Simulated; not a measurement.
# Simulated STM of Pd(111)-(2x2)-Bi, hcp site

Aim: Tersoff-Hamann images and vacuum spectra of Pd(111)-(2x2)-Bi, hcp site.

Main program and level: unnamed code; plane-wave DFT, PBE, built-in PAW, in the first sound run; inputs show where later runs differ.

**1. Set-up**

The cell holds 17 atoms: 16 Pd and 1 Bi. Its edges and angles: a = 5.501 Å, b = 5.501 Å, c = 26.196 Å, α = 90.0°, β = 90.0°, γ = 60.0°. Vacuum lies along c.

**2. Relaxing the slab**

The structure is relaxed first, because levels and dipoles at a surface follow the positions of the outer atoms.

The input, input.yaml:

```yaml
crystal:
  lattice:
    - [5.5012907576, 0.0, 0.0]
    - [2.7506453788, 4.7642575497, 0.0]
    - [0.0, 0.0, 26.1962055208]
  atoms:
    - { symbol: Pd, position: [0.0, 0.0, 0.3244744737] }
    - { symbol: Pd, position: [0.0, 0.5, 0.3244744737] }
    - { symbol: Pd, position: [0.5, 0.0, 0.3244744737] }
    - { symbol: Pd, position: [0.5, 0.5, 0.3244744737] }
    - { symbol: Pd, position: [0.16666667, 0.16666667, 0.4102079799] }
    - { symbol: Pd, position: [0.16666667, 0.66666667, 0.4102079799] }
    - { symbol: Pd, position: [0.66666667, 0.16666667, 0.4102079799] }
    - { symbol: Pd, position: [0.66666667, 0.66666667, 0.4102079799] }
    - { symbol: Pd, position: [0.33333333, 0.33333333, 0.495941486] }
    - { symbol: Pd, position: [0.33333333, 0.83333333, 0.495941486] }
    - { symbol: Pd, position: [0.83333333, 0.33333333, 0.495941486] }
    - { symbol: Pd, position: [0.83333333, 0.83333333, 0.495941486] }
    - { symbol: Pd, position: [0.0, 0.0, 0.5816749922] }
    - { symbol: Pd, position: [0.0, 0.5, 0.5816749922] }
    - { symbol: Pd, position: [0.5, 0.0, 0.5816749922] }
    - { symbol: Pd, position: [0.5, 0.5, 0.5816749922] }
    - { symbol: Bi, position: [0.3333333333, 0.3333333333, 0.6755255263] }
kpoints:
  mp_grid: { grid: [6, 6, 1] }
hamiltonian:
  xc: pbe
scf:
  occupations: { method: fermi_dirac, width: 0.1 }
  convergence: { dr2_threshold: 1.0e-08 }
efield:
  axis: 3
  dipole_correction: true
  ramp_position: 0.97
  ramp_width: 0.06
relax:
  f_tol: 0.015
  max_steps: 90
  constraints: [{ sites: [0, 1, 2, 3, 4, 5, 6, 7] }]
output:
  write_potential: true
  write_density: true
  volumetric_format: npy
```

The run is started by

```
$ dft run input.yaml --threads 4 --pin off --max-ram 12288MiB --backend cpu --events-out ev --progress --plain --runs-dir out
```

Numbers of over 12 decimals in the logs are rounded to 6 here.

The log of the run:

```text
Engine: dft, x86_64-unknown-linux-gnu
Pseudopotentials: kind: paw
Pseudopotential: Pd, paw, valence charge 18, recommended cutoff 420 eV (normal), Pd.paw
Pseudopotential: Bi, paw, valence charge 15, recommended cutoff 420 eV (normal), Bi.paw
Functional definition: PBE
  parameter kappa = 0.804
  parameter beta = 0.066725
  exchange = pbe_x(kappa = kappa, mu = beta*pi^2/3)
  correlation = pbe_c(beta = beta)
Crystal: 17 atoms, lattice volume = 686.591 Å³
Basis set: ecut = 420 eV, 13389 PW (Γ), exchange–correlation on 80×80×360 points (8 copies of the dense FFT grid, shifted against one another)
Bands: 182, of which v1, the nominal top of the filled ones, is band 152 counted from 1 (151 counted from 0)
Symmetry: 6 space group operations
Space group: P3m1 (ITA 156), of the structure as read, at distance tolerance 8.8e-5 Å
k-points: 7 of 36 (time reversal used)
Non-local potential: Pd, projectors of the file, l = 0: 2, l = 1: 2, l = 2: 2, l = 3: 1
Non-local potential: Bi, projectors of the file, l = 0: 2, l = 1: 2, l = 2: 2, l = 3: 2
PAW form: soft (Blöchl's): semilocal exchange-correlation on the pseudo side does not see the compensation charge
PAW one-centre angular grid: Pd, 590 points (default); XC on 64 Gauss nodes
PAW one-centre angular grid: Bi, 590 points (default); XC on 64 Gauss nodes
Initial density: superposition of atomic densities (neutral atoms: chi_scale 0, normalization atom), corrected by the library's trained network
Initial wavefunctions: pseudopotential atomic-orbital guess
Functional: x = pbe(κ = 0.804, μ = 0.219515), c = pbe(β = 0.066725)
SCF iter   1: F=—  HF=-123959.284123 eV  |F-HF|=—  |Δ(HF+E_count)|=         —  Δρ=1.14e-2  dr2=1.47e1  ethr=1.77e-3  p=0.312 e·Å  D=8.23e-2 V/Å  ΔV_dip=-2.16 eV  dr2_dipole=4.52e0  V_vac-E_F(+/−)=2.80/4.96 eV  ⟨swp⟩=7.1  Hψ=5403  notcnv=0  defer=72
efield: sawtooth ramp at fractional position 0.9700 (set: `efield.ramp_position`, or a place that a band, a saddle search or an elastic batch's reference lends), width 0.0600; the density the first Hamiltonian is built on has a dipole p = 0.312 e·Å; the dipole correction subtracts the counter field D = 8.23e-2 V/Å, which shifts the + side's vacuum level by -2.16 eV against the − side's; the planar-averaged density in the ramp window peaks in size at 2.4e-5 e/Å³
preconditioner: auto → LDOS  [metal: Δε(μ)=0.006 eV  Ē_g=7.726 eV  σ=0.100 eV  W_gap=0.02  n_scr=150 (ndim 8)  ℏωp=18.7 eV  f_vac=0.567  D(μ)=34.19/eV (n_scr^D=330)  β→1.0]
SCF iter   2: F=—  HF=-123959.020888 eV  |F-HF|=—  |Δ(HF+E_count)|=   2.63e-1  Δρ=5.55e-3  dr2=4.18e-1  ethr=1.77e-3  p=0.245 e·Å  D=6.47e-2 V/Å  ΔV_dip=-1.69 eV  dr2_dipole=2.07e-3  V_vac-E_F(+/−)=3.51/5.20 eV  ⟨swp⟩=2.0  Hψ=1530  notcnv=0  defer=96
SCF iter   3: F=—  HF=-123959.019305 eV  |F-HF|=—  |Δ(HF+E_count)|=   1.58e-3  Δρ=2.67e-3  dr2=3.07e-1  ethr=1.38e-4  p=0.207 e·Å  D=5.47e-2 V/Å  ΔV_dip=-1.43 eV  dr2_dipole=2.40e-4  V_vac-E_F(+/−)=3.69/5.12 eV  ⟨swp⟩=2.1  Hψ=1848  notcnv=0  defer=100
SCF iter   4: F=—  HF=-123958.996405 eV  |F-HF|=—  |Δ(HF+E_count)|=   2.29e-2  Δρ=1.90e-3  dr2=5.54e-2  ethr=1.01e-4  p=0.213 e·Å  D=5.62e-2 V/Å  ΔV_dip=-1.47 eV  dr2_dipole=4.13e-4  V_vac-E_F(+/−)=3.73/5.20 eV  ⟨swp⟩=2.0  Hψ=1769  notcnv=0  defer=100
SCF iter   5: F=—  HF=-123958.993907 eV  |F-HF|=—  |Δ(HF+E_count)|=   2.50e-3  Δρ=6.22e-4  dr2=9.56e-3  ethr=1.83e-5  p=0.204 e·Å  D=5.38e-2 V/Å  ΔV_dip=-1.41 eV  dr2_dipole=4.07e-4  V_vac-E_F(+/−)=3.79/5.20 eV  ⟨swp⟩=2.1  Hψ=1950  notcnv=0  defer=98
SCF iter   6: F=—  HF=-123958.993273 eV  |F-HF|=—  |Δ(HF+E_count)|=   6.35e-4  Δρ=2.71e-4  dr2=1.15e-3  ethr=3.15e-6  p=0.204 e·Å  D=5.36e-2 V/Å  ΔV_dip=-1.40 eV  dr2_dipole=4.18e-5  V_vac-E_F(+/−)=3.81/5.21 eV  ⟨swp⟩=2.1  Hψ=1687  notcnv=0  defer=98
SCF iter   7: F=—  HF=-123958.993261 eV  |F-HF|=—  |Δ(HF+E_count)|=   1.18e-5  Δρ=1.35e-4  dr2=3.65e-4  ethr=3.79e-7  p=0.204 e·Å  D=5.38e-2 V/Å  ΔV_dip=-1.41 eV  dr2_dipole=4.59e-7  V_vac-E_F(+/−)=3.80/5.21 eV  ⟨swp⟩=2.0  Hψ=1745  notcnv=0  defer=98
SCF iter   8: F=—  HF=-123958.993280 eV  |F-HF|=—  |Δ(HF+E_count)|=   1.90e-5  Δρ=7.28e-5  dr2=8.86e-5  ethr=1.21e-7  p=0.205 e·Å  D=5.39e-2 V/Å  ΔV_dip=-1.41 eV  dr2_dipole=5.33e-6  V_vac-E_F(+/−)=3.80/5.21 eV  ⟨swp⟩=1.9  Hψ=1637  notcnv=0  defer=97
SCF iter   9: F=—  HF=-123958.993291 eV  |F-HF|=—  |Δ(HF+E_count)|=   1.15e-5  Δρ=3.06e-5  dr2=1.31e-5  ethr=2.92e-8  p=0.205 e·Å  D=5.39e-2 V/Å  ΔV_dip=-1.41 eV  dr2_dipole=5.56e-7  V_vac-E_F(+/−)=3.80/5.21 eV  ⟨swp⟩=2.4  Hψ=1758  notcnv=0  defer=97
SCF iter  10: F=—  HF=-123958.993778 eV  |F-HF|=—  |Δ(HF+E_count)|=   4.87e-4  Δρ=1.38e-5  dr2=2.02e-6  ethr=4.33e-9  p=0.205 e·Å  D=5.39e-2 V/Å  ΔV_dip=-1.41 eV  dr2_dipole=8.17e-9  V_vac-E_F(+/−)=3.80/5.21 eV  ⟨swp⟩=2.0  Hψ=1734  notcnv=0  defer=99
SCF iter  11: F=—  HF=-123958.993779 eV  |F-HF|=—  |Δ(HF+E_count)|=   6.09e-7  Δρ=6.17e-6  dr2=5.00e-7  ethr=6.65e-10  p=0.205 e·Å  D=5.39e-2 V/Å  ΔV_dip=-1.41 eV  dr2_dipole=8.18e-9  V_vac-E_F(+/−)=3.80/5.21 eV  ⟨swp⟩=2.0  Hψ=1747  notcnv=0  defer=99
SCF iter  12: F=—  HF=-123958.993779 eV  |F-HF|=—  |Δ(HF+E_count)|=   2.13e-7  Δρ=3.49e-6  dr2=1.48e-7  ethr=1.65e-10  p=0.205 e·Å  D=5.39e-2 V/Å  ΔV_dip=-1.41 eV  dr2_dipole=7.15e-10  V_vac-E_F(+/−)=3.80/5.21 eV  ⟨swp⟩=2.0  Hψ=1755  notcnv=0  defer=99
SCF iter  13: F=—  HF=-123958.993779 eV  |F-HF|=—  |Δ(HF+E_count)|=   6.36e-8  Δρ=1.71e-6  dr2=4.18e-8  ethr=4.87e-11  p=0.205 e·Å  D=5.39e-2 V/Å  ΔV_dip=-1.41 eV  dr2_dipole=5.59e-10  V_vac-E_F(+/−)=3.80/5.21 eV  ⟨swp⟩=2.0  Hψ=1726  notcnv=0  defer=99
SCF iter  14: F=—  HF=-123958.993779 eV  |F-HF|=—  |Δ(HF+E_count)|=   2.48e-8  Δρ=9.51e-7  dr2=1.34e-8  ethr=1.38e-11  p=0.205 e·Å  D=5.39e-2 V/Å  ΔV_dip=-1.41 eV  dr2_dipole=1.47e-11  V_vac-E_F(+/−)=3.80/5.21 eV  ⟨swp⟩=1.9  Hψ=1414  notcnv=0  defer=99
SCF iter  15: F=-123958.993779 eV  HF=-123958.993779 eV  |F-HF|=2.15e-9  |Δ(HF+E_count)|=   1.76e-8  Δρ=2.87e-7  dr2=1.24e-9  ethr=3.30e-12  p=0.205 e·Å  D=5.39e-2 V/Å  ΔV_dip=-1.41 eV  dr2_dipole=1.38e-12  V_vac-E_F(+/−)=3.80/5.21 eV  ⟨swp⟩=8.6  Hψ=7464  notcnv=0
SCF 1 converged in 15 iterations: F = -123958.993779 eV  dr2 = 1.24e-9
  greatest PAW one-centre occupation: 0.999 electrons in one spin orbital (limit 2), on the Pd atom at site 12 (counted from 0), in its partial waves of l = 0
relax step   1: F+E_penalty+E_count = -123958.99377911 eV  Δ(F+E_penalty+E_count) = +0.000e0 eV  max|allowed force component| = 2.583e0 eV/Å  Δτ_max = 0.0000 Å  (15 SCF iters, accepted)
Initial density: handed on by an earlier stage of this run
[...]
efield: sawtooth ramp at fractional position 0.9700 (set: `efield.ramp_position`, or a place that a band, a saddle search or an elastic batch's reference lends), width 0.0600; the density the first Hamiltonian is built on has a dipole p = 0.203 e·Å; the dipole correction subtracts the counter field D = 5.35e-2 V/Å, which shifts the + side's vacuum level by -1.40 eV against the − side's; the planar-averaged density in the ramp window peaks in size at 5.3e-6 e/Å³
preconditioner: auto → LDOS  [metal: Δε(μ)=0.032 eV  Ē_g=8.013 eV  σ=0.100 eV  W_gap=0.08  n_scr=150 (ndim 8)  ℏωp=18.7 eV  f_vac=0.569  D(μ)=28.97/eV (n_scr^D=268)  β→1.0]
SCF iter   2: F=—  HF=-123959.665913 eV  |F-HF|=—  |Δ(HF+E_count)|=   3.51e-4  Δρ=4.66e-4  dr2=5.07e-3  ethr=9.29e-7  p=0.201 e·Å  D=5.31e-2 V/Å  ΔV_dip=-1.39 eV  dr2_dipole=1.70e-4  V_vac-E_F(+/−)=3.84/5.23 eV  ⟨swp⟩=2.4  Hψ=2528  notcnv=0  defer=94
SCF iter   3: F=—  HF=-123959.665038 eV  |F-HF|=—  |Δ(HF+E_count)|=   8.75e-4  Δρ=1.33e-4  dr2=2.18e-4  ethr=9.29e-7  p=0.202 e·Å  D=5.33e-2 V/Å  ΔV_dip=-1.40 eV  dr2_dipole=7.12e-7  V_vac-E_F(+/−)=3.83/5.23 eV  ⟨swp⟩=2.0  Hψ=2129  notcnv=0  defer=94
SCF iter   4: F=—  HF=-123959.665009 eV  |F-HF|=—  |Δ(HF+E_count)|=   2.91e-5  Δρ=4.39e-5  dr2=2.62e-5  ethr=7.20e-8  p=0.202 e·Å  D=5.33e-2 V/Å  ΔV_dip=-1.40 eV  dr2_dipole=1.62e-6  V_vac-E_F(+/−)=3.83/5.23 eV  ⟨swp⟩=2.9  Hψ=2308  notcnv=0  defer=94
SCF iter   5: F=—  HF=-123959.664942 eV  |F-HF|=—  |Δ(HF+E_count)|=   6.76e-5  Δρ=1.60e-5  dr2=2.23e-6  ethr=8.66e-9  p=0.202 e·Å  D=5.32e-2 V/Å  ΔV_dip=-1.39 eV  dr2_dipole=2.15e-9  V_vac-E_F(+/−)=3.83/5.23 eV  ⟨swp⟩=2.0  Hψ=1753  notcnv=0  defer=94
SCF iter   6: F=—  HF=-123959.665421 eV  |F-HF|=—  |Δ(HF+E_count)|=   4.80e-4  Δρ=6.64e-6  dr2=8.81e-7  ethr=7.37e-10  p=0.202 e·Å  D=5.32e-2 V/Å  ΔV_dip=-1.39 eV  dr2_dipole=7.82e-10  V_vac-E_F(+/−)=3.83/5.23 eV  ⟨swp⟩=2.0  Hψ=1811  notcnv=0  defer=94
SCF iter   7: F=—  HF=-123959.665421 eV  |F-HF|=—  |Δ(HF+E_count)|=   2.43e-7  Δρ=3.67e-6  dr2=2.15e-7  ethr=2.91e-10  p=0.202 e·Å  D=5.32e-2 V/Å  ΔV_dip=-1.39 eV  dr2_dipole=2.82e-10  V_vac-E_F(+/−)=3.83/5.23 eV  ⟨swp⟩=2.0  Hψ=1756  notcnv=0  defer=94
SCF iter   8: F=—  HF=-123959.665422 eV  |F-HF|=—  |Δ(HF+E_count)|=   1.44e-7  Δρ=1.59e-6  dr2=5.23e-8  ethr=7.09e-11  p=0.202 e·Å  D=5.32e-2 V/Å  ΔV_dip=-1.39 eV  dr2_dipole=1.80e-9  V_vac-E_F(+/−)=3.83/5.23 eV  ⟨swp⟩=2.0  Hψ=1799  notcnv=0  defer=94
SCF iter   9: F=-123959.665422 eV  HF=-123959.665422 eV  |F-HF|=1.52e-8  |Δ(HF+E_count)|=   4.47e-8  Δρ=8.68e-7  dr2=9.94e-9  ethr=3.30e-12  p=0.202 e·Å  D=5.32e-2 V/Å  ΔV_dip=-1.39 eV  dr2_dipole=2.71e-12  V_vac-E_F(+/−)=3.83/5.23 eV  ⟨swp⟩=8.0  Hψ=8621  notcnv=0
SCF 5 converged in 9 iterations: F = -123959.665422 eV  dr2 = 9.94e-9
relax step   5: F+E_penalty+E_count = -123959.66542162 eV  Δ(F+E_penalty+E_count) = -2.358e-3 eV  max|allowed force component| = 5.273e-3 eV/Å  Δτ_max = 0.0263 Å  (9 SCF iters, accepted)
NSCF: frozen V_eff on 7 k-points
the band table was solved once a step of the walk had ended and its energy, with any forces and stress, was formed, with the checks that follow a solve (6148 applications of the Hamiltonian). They found nothing against the state; the energy, forces and stress were not computed again (output.eigenvalues in the input reference)
WARN: The output density's exchange-correlation potential varies sharply where the density is thin. Do not read a vacuum level from v_tot or v_xc, or from such a field of the output density. On a cell that repeats whose density bears no net charge and no dipole along the vacuum's axis use v_es (v_loc + v_h of the components); under efield.dipole_correction with no amplitude use v_es + v_field, which holds any externa [...]
SCF converged after 9 iterations
Free energy (F): -123959.665422 eV
Harris-Foulkes:  -123959.665422 eV  (|F-HF|=1.52e-8)
Internal energy: -123958.732273 eV  (E = F + TS)
E sigma→0 (E₀):  -123959.198847 eV
Entropy (-TS):   -0.933149 eV (-54.891 meV/atom)
Fermi energy:    4.568617 eV
Dipole field:    D = 0.053207 V/Å  (p = 0.201885 e·Å, saw-weighted, corrected)
Work function:   Φ+ = 3.8328 eV   Φ− = 5.2266 eV
Levels:          The Fermi level and band energies are counted from a zero that moves with the ramp; work functions are not
--- Per-component energies (eV) ---
  E_band       = -6716.817283
  E_kinetic    = 8519.271933
  E_local      = -581851.874617  (includes V_loc(G=0)·N_el)
  E_nonlocal   = 4037.734672
  E_hartree    = 285823.829026
  E_xc         = -2844.061488
  E_vxc        = -3521.707287  (∫ρ·V_xc dr)
  E_paw        = -70670.384399  (= ΣΔE_a)
  E_vpaw       = -5562.446934  (= ΣTr[D̂ρ^β])
  E_aug_tail   = 0.003094  (compensation charges beyond the density's cutoff)
  E_efield     = 0.005371  (sawtooth field / dipole correction)
  E_vefield    = 14.563006  (∫n·V_field dr)
  E_ewald      = 233026.744135
  E_smearing   = -0.933149  (= −TS)
  E_closure    = -0.000000  (closes the sum)
  Σ components = -123959.665422   (vs F -123959.665422, Δ=0.00e0)
--- Forces (eV/Å), atoms counted from 1 ---
  atom   1  Pd    -0.00000000     0.00000000    -0.33005001
  atom   2  Pd    -0.00671264     0.00387555    -0.30796382
  atom   3  Pd    -0.00000000    -0.00775109    -0.30796382
  atom   4  Pd     0.00671264     0.00387555    -0.30796382
  atom   5  Pd    -0.04559032    -0.02632158     0.27354035
  atom   6  Pd     0.00000000     0.05264316     0.27354035
  atom   7  Pd     0.04559032    -0.02632158     0.27354035
  atom   8  Pd     0.00000000    -0.00000000     0.44223640
  atom   9  Pd     0.00000000     0.00000000    -0.00365671
  atom  10  Pd     0.00061789    -0.00035674    -0.00527309
  atom  11  Pd     0.00000000     0.00071348    -0.00527309
  atom  12  Pd    -0.00061789    -0.00035674    -0.00527309
  atom  13  Pd    -0.00000000    -0.00000000     0.00443019
  atom  14  Pd     0.00437804    -0.00252766     0.00114781
  atom  15  Pd     0.00000000     0.00505532     0.00114781
  atom  16  Pd    -0.00437804    -0.00252766     0.00114781
  atom  17  Bi     0.00000000     0.00000000     0.00268868
  max |Σ_I F_I| component: 2.31e-6 eV/Å
--- Band table (eV; the first three rows and the last of 7) ---
  k-point 0: bands = [... 148 lower, 4.7553, 4.7698, 4.7698, 4.9034, 4.9044, 4.9044, 5.4478, 5.4491, ... 26 higher]
  k-point 1: bands = [... 148 lower, 4.5272, 4.5897, 4.6862, 4.7056, 4.7116, 4.8710, 4.9309, 5.4308, ... 26 higher]
  k-point 2: bands = [... 148 lower, 4.3511, 4.4371, 4.4463, 4.4910, 4.4931, 4.6761, 4.7046, 5.0904, ... 26 higher]
  k-point 6: bands = [... 148 lower, 4.2585, 4.2938, 4.3000, 4.3153, 4.3276, 4.3704, 4.3875, 4.3883, ... 26 higher]
--- Relaxed structure (5 steps of the walk, 5 accepted, 0 SCFs on fresh bases) ---
  F+E_penalty+E_count = -123959.66542162 eV   max|allowed force component| = 5.273e-3 eV/Å
  atoms:
    - { symbol: Pd, position: [1.523835524004024e-17, 1.5238355240040244e-17, 0.324474] }
    - { symbol: Pd, position: [-2.7755575615628914e-17, 0.5, 0.324474] }
    - { symbol: Pd, position: [0.500000, 1.5238355240040244e-17, 0.324474] }
    - { symbol: Pd, position: [0.5, 0.5, 0.324474] }
    - { symbol: Pd, position: [0.166667, 0.166667, 0.410208] }
    - { symbol: Pd, position: [0.166667, 0.666667, 0.410208] }
    - { symbol: Pd, position: [0.666667, 0.166667, 0.410208] }
    - { symbol: Pd, position: [0.666667, 0.666667, 0.410208] }
    - { symbol: Pd, position: [0.333333, 0.333333, 0.497978] }
    - { symbol: Pd, position: [0.332403, 0.833799, 0.498503] }
    - { symbol: Pd, position: [0.833799, 0.332403, 0.498503] }
    - { symbol: Pd, position: [0.833799, 0.833799, 0.498503] }
    - { symbol: Pd, position: [2.0244864309680428e-17, 1.5238355240040244e-17, 0.588039] }
    - { symbol: Pd, position: [-0.00700391, 0.503502, 0.586991] }
    - { symbol: Pd, position: [0.503502, -0.00700391, 0.586991] }
    - { symbol: Pd, position: [0.503502, 0.503502, 0.586991] }
    - { symbol: Bi, position: [0.333333, 0.333333, 0.666484] }
```

Run time: 81 s. Hardware: 4 threads of AMD EPYC 9R14 (Zen 4), shared host; peak memory 2.8 GiB.

The steps of the relaxation:

| step | energy less that of the first step (eV) | largest force component (eV/Å) |
| --- | --- | --- |
| 1 | 0.0000 | 2.5830 |
| 2 | -0.5838 | 0.9992 |
| 3 | -0.6253 | 1.1576 |
| 4 | -0.6693 | 0.1926 |
| 5 | -0.6716 | 0.0053 |

Forces are held to the 6 operations that the run works with; a distortion that breaks them can't arise in this run.

The atoms that moved most (Å):

| atom | dx | dy | dz | length |
| --- | --- | --- | --- | --- |
| Bi17 | 0.000 | 0.000 | -0.237 | 0.237 |
| Pd13 | 0.000 | 0.000 | 0.167 | 0.167 |
| Pd15 | 0.000 | -0.033 | 0.139 | 0.143 |
| Pd14 | -0.029 | 0.017 | 0.139 | 0.143 |
| Pd16 | 0.029 | 0.017 | 0.139 | 0.143 |
| Pd12 | 0.004 | 0.002 | 0.067 | 0.067 |
| Pd11 | 0.000 | -0.004 | 0.067 | 0.067 |
| Pd10 | -0.004 | 0.002 | 0.067 | 0.067 |

This step gave:

```
energy at zero smearing        : -123959.1988 eV
work function, upper face      : 3.833 eV
work function, lower face      : 5.227 eV
dipole along the normal        : 0.2019 e·Å
step between the vacuum levels : -1.394 eV
```

The relaxation took 5 steps and lowered the energy by 0.67 eV; the largest force on the free atoms ends at 0.0053 eV/Å.

The work function of the upper face is 3.83 eV.

(Part 1 of 3 ends here.)

[Logs are printed without paths, hosts, clocks, repeated set-up lines and the standing remarks that a program may print on its own settings, such as how far it seeks lower states.]

[Hosts, paths, dates, database ids (printed as entryN), source tags and the programs' standing remarks are cut or masked in the printed files.]
